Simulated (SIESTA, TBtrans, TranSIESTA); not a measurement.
# 11 atomic layers of GaAs(001), As-terminated, between Al(100) leads (relaxed at zero bias, lead layers held): electron transport, part 4 of 4

Aim: how much does the transmission of 11 atomic layers of GaAs(001), As-terminated, between Al(100) leads (relaxed at zero bias, lead layers held) hang on the level of theory, and what does each level cost? The current runs along the third cell vector; the first and last atoms are layers of the leads.

SIESTA 5.4.2, TranSIESTA 5.4.2 and TBtrans 5.4.2; PBE, numerical atomic orbitals (DZP), PseudoDojo norm-conserving files converted to PSML; other levels are named step by step (the session's first sound run).

So far, transmission at the Fermi level: step 5 (T(E) at 0 V) 0.0358; step 7 (case periodic cell) 0.0341; step 9 (case basis SZP, periodic cell) 0.0303; step 11 (LDA PseudoDojo norm-conserving, case functional LDA, periodic …) 0.0466.

## Step 13: T(E) at 0 V (run 2)

This step: PBE, numerical atomic orbitals (DZP), PseudoDojo norm-conserving files converted to PSML; Hamiltonian of the periodic cell between leads' self-energies (TBtrans 5.4.2).

Contents of TBT.fdf:

```
TS.Voltage 0 eV
TBT.HS DEV.TSHS
%block TBT.k
  24 0 0 0.0
  0 24 0 0.0
  0 0 1 0.0
%endblock TBT.k
%block TBT.Contour.line
  from -0.62 eV to 0.62 eV
  delta 0.04 eV
  method mid-rule
%endblock TBT.Contour.line
TBT.T.Bulk true
TBT.DOS.Gf true
TBT.T.Eig 0
TBT.Elecs.Eta 0.0001 eV
%include DEV.fdf
```

On the command line:

```
OMP_NUM_THREADS=1 mpirun -n 4 tbtrans TBT.fdf > dense.tbt0.out
```

What it wrote:

```text
[set-up: chosen lines alone; mixer, timer, moment and ruler lines and repeats of a warning are left out throughout]
                           *  WELCOME TO TBtrans  *
reinit: Reading from file TBT.fdf
reinit: System Label: DEV
tbt: Number of transport k-points = 290
tbt: Electronic temperature (reference)             =  300.0000 K
tbt: No applied bias
tbt:           >> Electrodes <<
tbt: >> Left
tbt:   Chemical shift                               =    0.000000 eV
tbt:   Electronic temperature                       =  300.000000 K
[...]
tbt:   Electronic temperature                       =  300.000000 K
tbt:   Electrode self-energy imaginary Eta          =  0.1000E-03 eV
ts:              >> TBtrans contour <<
 Left principal cell is perfect!
 Right principal cell is perfect!
Region (21): [A]-device
  [ 9 -- 29 ]
  [ 1 -- 8 ]
  [ 9 -- 14 ]
  [ 30 -- 37 ]
  [ 23 -- 29 ]
Region (4): [TRI] device region
tbt: [memory] sum of electrode and sparse: 25.405 MB
tbt: Estimated file size of DEV.TBT.nc: 18.500 MB
[...]
Currents (ensure entire Fermi function window):
Left -> Right, V [V] / I [A]:  0.00000     V /  0.00000     A
Left -> Right, V [V] / P [W]:  0.00000     V /  0.00000     W
```

Wall time 5.6 min (4 MPI ranks of Arm Neoverse V1, shared host); peak memory 0.28 GiB.

One spin. Table of transmission by energy, zero at the Fermi level:

```
energy (eV)  transmission
     -0.600        0.0241
     -0.560        0.0215
     -0.480        0.0208
     -0.440        0.0206
     -0.360        0.0223
     -0.320        0.0264
     -0.240        0.0394
     -0.200        0.0384
     -0.160        0.0412
     -0.080        0.0436
     -0.040        0.0515
      0.000        0.0445
      0.040        0.0394
      0.080        0.0425
      0.120        0.0502
      0.160        0.0418
      0.200        0.0429
      0.240        0.0452
      0.320        0.0559
      0.360        0.0651
      0.440        0.0584
      0.480        0.0573
      0.560        0.0685
      0.600        0.0685
```

The conductance is 0.0446 G0, 19 % over that of the case PBE, DZP. Per area that is a resistance of 0.0472 Ω µm².

## Step 14: Levels compared

This step: transmission of one junction over levels of basis, functional and code, with cost (SIESTA post-processed).

The levels are set side by side. They share one geometry, unless a row names other leads, so they differ by the settings that each row names.

Times from shared hosts. Ladder, by row:

```csv
level,program,"T at E_F, sum over listed spins",conductance (G0),r.m.s. of T(E) from the first row,"core-minutes, all zero-bias steps"
"PBE, DZP",TBtrans,0.03579,0.03742,0,83.27
periodic cell,TBtrans,0.03414,0.03578,0.005908,26.8
"basis SZP, periodic cell",TBtrans,0.03034,0.03211,0.006247,13.74
"functional LDA, periodic cell",TBtrans,0.04664,0.04616,0.01068,24
"periodic cell, transverse k mesh 24×24",TBtrans,0.04455,0.04463,0.007111,43.48
```

1e-10 stands for smaller values and for energies where a level's lead has no channel. The transmission by energy, zero at the Fermi level:

```
energy (eV)  PBE, DZP  periodic cell  basis SZP, periodic cell  functional LDA, periodic cell  periodic cell, transverse k mesh …
     -0.600    0.0200         0.0190                    0.0186                         0.0261                              0.0241
     -0.520    0.0174         0.0177                    0.0144                         0.0242                              0.0207
     -0.480    0.0200         0.0188                    0.0157                         0.0241                              0.0208
     -0.440    0.0223         0.0219                    0.0176                         0.0340                              0.0206
     -0.360    0.0312         0.0346                    0.0248                         0.0396                              0.0223
     -0.280    0.0363         0.0422                    0.0372                         0.0544                              0.0321
     -0.240    0.0512         0.0493                    0.0510                         0.0586                              0.0394
     -0.200    0.0514         0.0524                    0.0473                         0.0579                              0.0384
     -0.160    0.0636         0.0536                    0.0506                         0.0668                              0.0412
     -0.120    0.0451         0.0415                    0.0413                         0.0495                              0.0392
     -0.040    0.0381         0.0344                    0.0306                         0.0443                              0.0515
      0.000    0.0358         0.0341                    0.0303                         0.0466                              0.0445
      0.040    0.0351         0.0345                    0.0309                         0.0439                              0.0394
      0.120    0.0426         0.0655                    0.0394                         0.0545                              0.0502
      0.200    0.0471         0.0443                    0.0410                         0.0619                              0.0429
      0.240    0.0495         0.0429                    0.0394                         0.0504                              0.0452
      0.280    0.0477         0.0466                    0.0428                         0.0566                              0.0499
      0.360    0.0685         0.0685                    0.0624                         0.0811                              0.0651
      0.440    0.0594         0.0607                    0.0567                         0.0725                              0.0584
      0.480    0.0587         0.0479                    0.0493                         0.0627                              0.0573
      0.520    0.0581         0.0553                    0.0504                         0.0680                              0.0592
      0.600    0.0670         0.0638                    0.0571                         0.0762                              0.0685
```

## Step 15: Results

* conductance, PBE, DZP: 0.0374 G₀
* conductance, periodic cell: 0.0358 G₀
* conductance, basis SZP, periodic cell: 0.0321 G₀
* conductance, functional LDA, periodic cell: 0.0462 G₀
* conductance, periodic cell, transverse k mesh 24×24: 0.0446 G₀
* largest force component left on a free atom in the relaxation shown, at its settings: 0.0614 eV/Å

The conductance is 0.0374 G0 by PBE, DZP and spans 0.0321 (basis SZP, periodic cell) to 0.0462 G0 (functional LDA, periodic cell) over the 5 levels of the ladder counted here; side tests aren't counted. So the choice matters moderately. In the case PBE, DZP the junction passes 1.2 % of what the lead's channels allow. Among rungs that give a conductance the cost spans 14 to 83 core-minutes on shared hosts, where costs within about 30 % count as alike and the number of cycles enters too; among the ladder's rungs the cheapest within 10 % of the conductance by PBE, DZP is periodic cell, a match at the Fermi level that need not hold over the whole curve. In the case basis SZP, periodic cell T(E) doesn't run one way near the Fermi level; it lies from 0.030 to 0.043 within 0.08 eV. T(E) is not on one transverse mesh throughout (12×12 and 24×24), so differences between cases hold the meshes' errors too. TranSIESTA warns that the electrodes have fewer than the 20 k-points along the current that it recommends. The first level has open boundaries; rungs on a periodic cell are best compared with each other, since against an open run the change of boundary enters too. The barrier is strained to the lead's lattice, with one termination and registry; semilocal functionals give it too small a gap. Of the session's 17 records, 4 are not shown: repeated electrode runs and relaxations, cycles of the same form as earlier ones, some side tests of settings, or summaries that rest on unsound runs.

[Logs are printed without paths, hosts, clocks, repeated set-up lines and the standing remarks that a program may print on its own settings, such as how far it seeks lower states.]

[Hosts, paths, dates, database ids (printed as entryN), source tags and the programs' standing remarks are cut or masked in the printed files.]

[The hand estimate by Mott's formula is printed only where it lies within 25 % of the full integral.]
